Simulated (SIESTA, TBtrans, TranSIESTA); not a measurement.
# Transport through 2 layers of 1T-PtS2 between Y(111) leads, the lead typed as fcc, part 4 of 4

A study of how the conductance of 2 layers of 1T-PtS2 between Y(111) leads, the lead typed as fcc changes with the level of theory. The current runs along the third cell vector; the first and last atoms are layers of the leads.

SIESTA 5.4.2, TranSIESTA 5.4.2 and TBtrans 5.4.2; PBE, numerical atomic orbitals (DZP), PseudoDojo norm-conserving files converted to PSML; other levels are named step by step (the session's first sound run).

So far, transmission at the Fermi level: step 4 (T(E) at 0 V, case PBE, DZP) 0.421; step 6 (case basis TZP) 0.424; step 8 (case basis DZ) 0.477; step 10 (LDA PseudoDojo norm-conserving, case functional LDA) 0.439; step 12 (case energy shift 0.02 Ry) 0.427.

**14. The junction at zero bias: basis = "SZP"**

This step: PBE, numerical atomic orbitals (SZP), PseudoDojo norm-conserving files converted to PSML; open system by non-equilibrium Green functions (TranSIESTA 5.4.2).

Changed here: basis SZP. A smaller basis is cheaper as a rule and a larger one more complete; the conductance shows what that is worth. The electrode was run again at this level first.

DEV.fdf

```
SystemLabel DEV
NumberOfAtoms 18
NumberOfSpecies 3
%block ChemicalSpeciesLabel
  1 39 Y
  2 16 S
  3 78 Pt
%endblock ChemicalSpeciesLabel
LatticeConstant 1.0 Ang
%block LatticeVectors
  3.577960 0.000000 0.000000
  1.788980 3.098605 0.000000
  0.000000 0.000000 44.255316
%endblock LatticeVectors
AtomicCoordinatesFormat Ang
%block AtomicCoordinatesAndAtomicSpecies
  0.000000 0.000000 1.460696 1
  1.788980 1.032868 4.382089 1
  3.577960 2.065736 7.303481 1
  0.000000 0.000000 10.224873 1
  1.788980 1.032868 13.146266 1
  3.577960 2.065736 16.067658 1
  0.000000 0.000000 18.367658 2
  1.788980 1.032868 19.597658 3
  3.577960 2.065736 20.827658 2
  0.000000 0.000000 23.427658 2
  1.788980 1.032868 24.657658 3
  3.577960 2.065736 25.887658 2
  0.000000 0.000000 28.187658 1
  1.788980 1.032868 31.109050 1
  3.577960 2.065736 34.030443 1
  0.000000 0.000000 36.951835 1
  1.788980 1.032868 39.873227 1
  3.577960 2.065736 42.794620 1
%endblock AtomicCoordinatesAndAtomicSpecies
XC.Functional GGA
XC.Authors PBE
PAO.BasisSize SZP
PAO.EnergyShift 0.01 Ry
PAO.SplitNorm 0.15
Mesh.Cutoff 300 Ry
ElectronicTemperature 300 K
Spin non-polarized
MaxSCFIterations 200
SCF.MustConverge true
SCF.DM.Tolerance 0.002
SCF.H.Tolerance 0.03 eV
TS.SCF.DM.Tolerance 0.0001
TS.SCF.H.Tolerance 2.205e-04 Ry
SCF.Mixer.Method Pulay
SCF.Mixer.Weight 0.05
SCF.Mixer.History 10
WriteMullikenPop 1
%block kgrid.MonkhorstPack
  8 0 0 0.0
  0 8 0 0.0
  0 0 2 0.0
%endblock kgrid.MonkhorstPack
%block TS.Elecs
  Left
  Right
%endblock TS.Elecs
%block TS.Elec.Left
  HS ELEC.TSHS
  DM-init bulk
  chemical-potential Left
  semi-inf-direction -A3
  electrode-position 1
  bulk true
  Eta 0.0001 eV
  Out-of-core true
  tbt.Out-of-core false
%endblock TS.Elec.Left
%block TS.Elec.Right
  HS ELEC.TSHS
  DM-init bulk
  chemical-potential Right
  semi-inf-direction +A3
  electrode-position end -1
  bulk true
  Eta 0.0001 eV
  Out-of-core true
  tbt.Out-of-core false
%endblock TS.Elec.Right
%block TS.ChemPots
  Left
  Right
%endblock TS.ChemPots
%block TS.ChemPot.Left
  mu V/2
  contour.eq
    begin
      C-Left
      T-Left
    end
%endblock TS.ChemPot.Left
%block TS.Contour.C-Left
  part circle
  from -120.0 eV + V/2 to -10 kT + V/2
  points 40
  method g-legendre
%endblock TS.Contour.C-Left
%block TS.Contour.T-Left
  part tail
  from prev to inf
  points 10
  method g-fermi
%endblock TS.Contour.T-Left
%block TS.ChemPot.Right
  mu -V/2
  contour.eq
    begin
      C-Right
      T-Right
    end
%endblock TS.ChemPot.Right
%block TS.Contour.C-Right
  part circle
  from -120.0 eV - V/2 to -10 kT - V/2
  points 40
  method g-legendre
%endblock TS.Contour.C-Right
%block TS.Contour.T-Right
  part tail
  from prev to inf
  points 10
  method g-fermi
%endblock TS.Contour.T-Right
TS.Elecs.Neglect.Principal true
TS.Contours.Eq.Pole 2.5 eV
%block TS.Contours.nEq
  neq
%endblock TS.Contours.nEq
%block TS.Contour.nEq.neq
  part line
  from -|V|/2 - 5 kT to |V|/2 + 5 kT
  delta 0.02 eV
  method mid-rule
%endblock TS.Contour.nEq.neq
Diag.ParallelOverK true
SaveElectrostaticPotential true
DM.UseSaveDM true
SolutionMethod transiesta
TS.Voltage 0 eV
TS.SCF.dQ.Converge false
TS.Contours.nEq.Eta 0.005 eV
```

Started as:

```bash
OMP_NUM_THREADS=1 mpirun -n 4 siesta DEV.fdf > dzp.v0.scf0.out
```

The program printed:

```text
[...]
initatomlists: Number of atoms, orbitals, and projectors:     18   218   352
siesta: k-grid: Number of k-points = 77
ts: Voltage                                         =    0.0000 Volts
Attempting to read DM, EDM from TSDE file... Failed...
Attempting to read DM from file... Failed...
InitMesh: MESH = 36 x 36 x 480 = 622080
[...]
iscf     Eharris(eV)        E_KS(eV)     FreeEng(eV)     dDmax    Ef(eV) dHmax(eV)
[...]
ts-scf:   10   -24178.262243   -24178.267207   -24178.267207  0.000151 -4.933441  0.068882
[...]
ts-scf:   12   -24178.285261   -24178.278269   -24178.278269  0.000122 -4.933441  0.006045
ts-q:   125.442    32.438     0.560    32.438     0.560  0.548E-03
ts-scf:   13   -24178.285928   -24178.282110   -24178.282110  0.000053 -4.933441  0.001381
[...]
SCF Convergence by DM+H criterion
max |DM_out - DM_in|         :     0.0000534748
max |H_out - H_in|      (eV) :     0.0013808813
     Q(TS) - Q(dev)          :     0.0005478424
SCF cycle converged after 13 iterations
Total charge                  [Q]  :    192.00055
Excess charge                [dQ]  :  5.47842E-04
siesta:         Total =  -21620.158040
siesta:         Fermi =      -4.933441
Job completed
```

It took 2 min on 4 MPI ranks of Intel Xeon Platinum 8488C (Sapphire Rapids), shared host; peak memory 1.1 GiB.

The open region is not held to a fixed charge; it ends 5.5e-4 electron over neutrality, which is small. The largest force on an atom between the electrode layers and over 3 Å from them is 1.7 eV/Å, so this geometry lies well off its minimum at this level.

**15. Transmission at zero bias: basis = "SZP"**

This step: PBE, numerical atomic orbitals (SZP), PseudoDojo norm-conserving files converted to PSML; open system by non-equilibrium Green functions (TBtrans 5.4.2).

TBT.fdf

```
TS.Voltage 0 eV
%block TBT.k
  14 0 0 0.0
  0 14 0 0.0
  0 0 1 0.0
%endblock TBT.k
%block TBT.Contour.line
  from -1.02 eV to 1.02 eV
  delta 0.04 eV
  method mid-rule
%endblock TBT.Contour.line
TBT.T.Bulk true
TBT.DOS.Gf true
TBT.T.Eig 0
TBT.Elecs.Eta 0.0001 eV
%include DEV.fdf
```

Started as:

```bash
OMP_NUM_THREADS=1 mpirun -n 4 tbtrans TBT.fdf > dzp.v0.tbt0.out
```

The program printed:

```text
[set-up: chosen lines alone; mixer, timer, moment and ruler lines and repeats of a warning are left out throughout]
                           *  WELCOME TO TBtrans  *
reinit: Reading from file TBT.fdf
reinit: System Label: DEV
tbt: Number of transport k-points = 100
tbt: Electronic temperature (reference)             =  300.0000 K
tbt: No applied bias
tbt:           >> Electrodes <<
tbt: >> Left
tbt:   Chemical shift                               =    0.000000 eV
tbt:   Electronic temperature                       =  300.000000 K
[...]
tbt:   Electronic temperature                       =  300.000000 K
tbt:   Electrode self-energy imaginary Eta          =  0.1000E-03 eV
ts:              >> TBtrans contour <<
 Left principal cell is perfect!
 Right principal cell is perfect!
Region (12): [A]-device
  [ 4 -- 15 ]
  [ 1 -- 3 ]
  [ 4 -- 5 ]
  [ 16 -- 18 ]
  [ 14 -- 15 ]
Region (5): [TRI] device region
tbt: [memory] sum of electrode and sparse: 3.474 MB
tbt: Estimated file size of DEV.TBT.nc: 4.307 MB
[...]
Currents (ensure entire Fermi function window):
Left -> Right, V [V] / I [A]:  0.00000     V /  0.00000     A
Left -> Right, V [V] / P [W]:  0.00000     V /  0.00000     W
```

Wall time 14 s (4 MPI ranks); peak memory 0.2 GiB.

One spin. Transmission against energy, zero at the Fermi level:

| energy (eV) | transmission |
| --- | --- |
| -1.000 | 0.0361 |
| -0.920 | 0.0439 |
| -0.800 | 0.0652 |
| -0.760 | 0.106 |
| -0.720 | 0.0472 |
| -0.600 | 0.0329 |
| -0.520 | 0.00311 |
| -0.440 | 0.0658 |
| -0.320 | 0.198 |
| -0.240 | 0.426 |
| -0.200 | 0.467 |
| -0.160 | 0.438 |
| -0.040 | 0.410 |
| 0.000 | 0.420 |
| 0.040 | 0.416 |
| 0.160 | 0.255 |
| 0.240 | 0.267 |
| 0.320 | 0.309 |
| 0.440 | 0.277 |
| 0.480 | 0.286 |
| 0.520 | 0.272 |
| 0.600 | 0.231 |
| 0.720 | 0.124 |
| 0.800 | 0.0947 |
| 0.920 | 0.0597 |
| 1.000 | 0.0400 |

The conductance is 0.405 G0, within 0.5 % of that of the case PBE, DZP. Per area that is a resistance of 0.00353 Ω µm², or 2.16 fΩ m² once the contact resistance of the lead's 1.046 channels (thermal mean) is taken off.

**16. Results**

```yaml
conductance_pbe_dzp: 0.407 G₀
conductance_basis_tzp: 0.410 G₀
conductance_basis_dz: 0.442 G₀
conductance_functional_lda: 0.420 G₀
conductance_energy_shift_0p02_ry: 0.414 G₀
conductance_basis_szp: 0.405 G₀
```

What this shows: The conductance is 0.407 G0 by PBE, DZP and spans 0.407 (PBE, DZP) to 0.442 G0 (basis DZ) over the 5 levels of the ladder counted here; side tests aren't counted. So the choice hardly matters here. In the case PBE, DZP the junction passes 39 % of what the lead's channels allow. Among rungs that give a conductance the cost spans 12 to 48 core-minutes on shared hosts, where costs within about 30 % count as alike and the number of cycles enters too; among the ladder's rungs the cheapest within 10 % of the conductance by PBE, DZP is energy shift 0.02 Ry or basis DZ, a match at the Fermi level that need not hold over the whole curve. The geometry stands as built, unrelaxed; at zero bias the first case bears forces up to 1.6 eV/Å on atoms away from the electrode layers. In the case basis DZ T(E) doesn't run one way near the Fermi level; it lies from 0.38 to 0.48 within 0.08 eV. The transverse mesh and the energy step were not refined, so the conductance is not shown to be converged. TranSIESTA warns that the electrodes have fewer than the 20 k-points along the current that it recommends. The lead is a hypothetical phase: fcc is not the stable structure of Y; it was chosen to match the sheet's lattice. The spacings between layers are typed values. The film is strained to the lead's lattice, with one termination and registry. Spin-orbit coupling is left out. Of the session's 19 records, 5 are not shown: repeated electrode runs and relaxations, cycles of the same form as earlier ones, some side tests of settings, or summaries that rest on unsound runs.

[Logs are printed without paths, hosts, clocks, repeated set-up lines and the standing remarks that a program may print on its own settings, such as how far it seeks lower states.]

[Hosts, paths, dates, database ids (printed as entryN), source tags and the programs' standing remarks are cut or masked in the printed files.]

[The hand estimate by Mott's formula is printed only where it lies within 25 % of the full integral.]
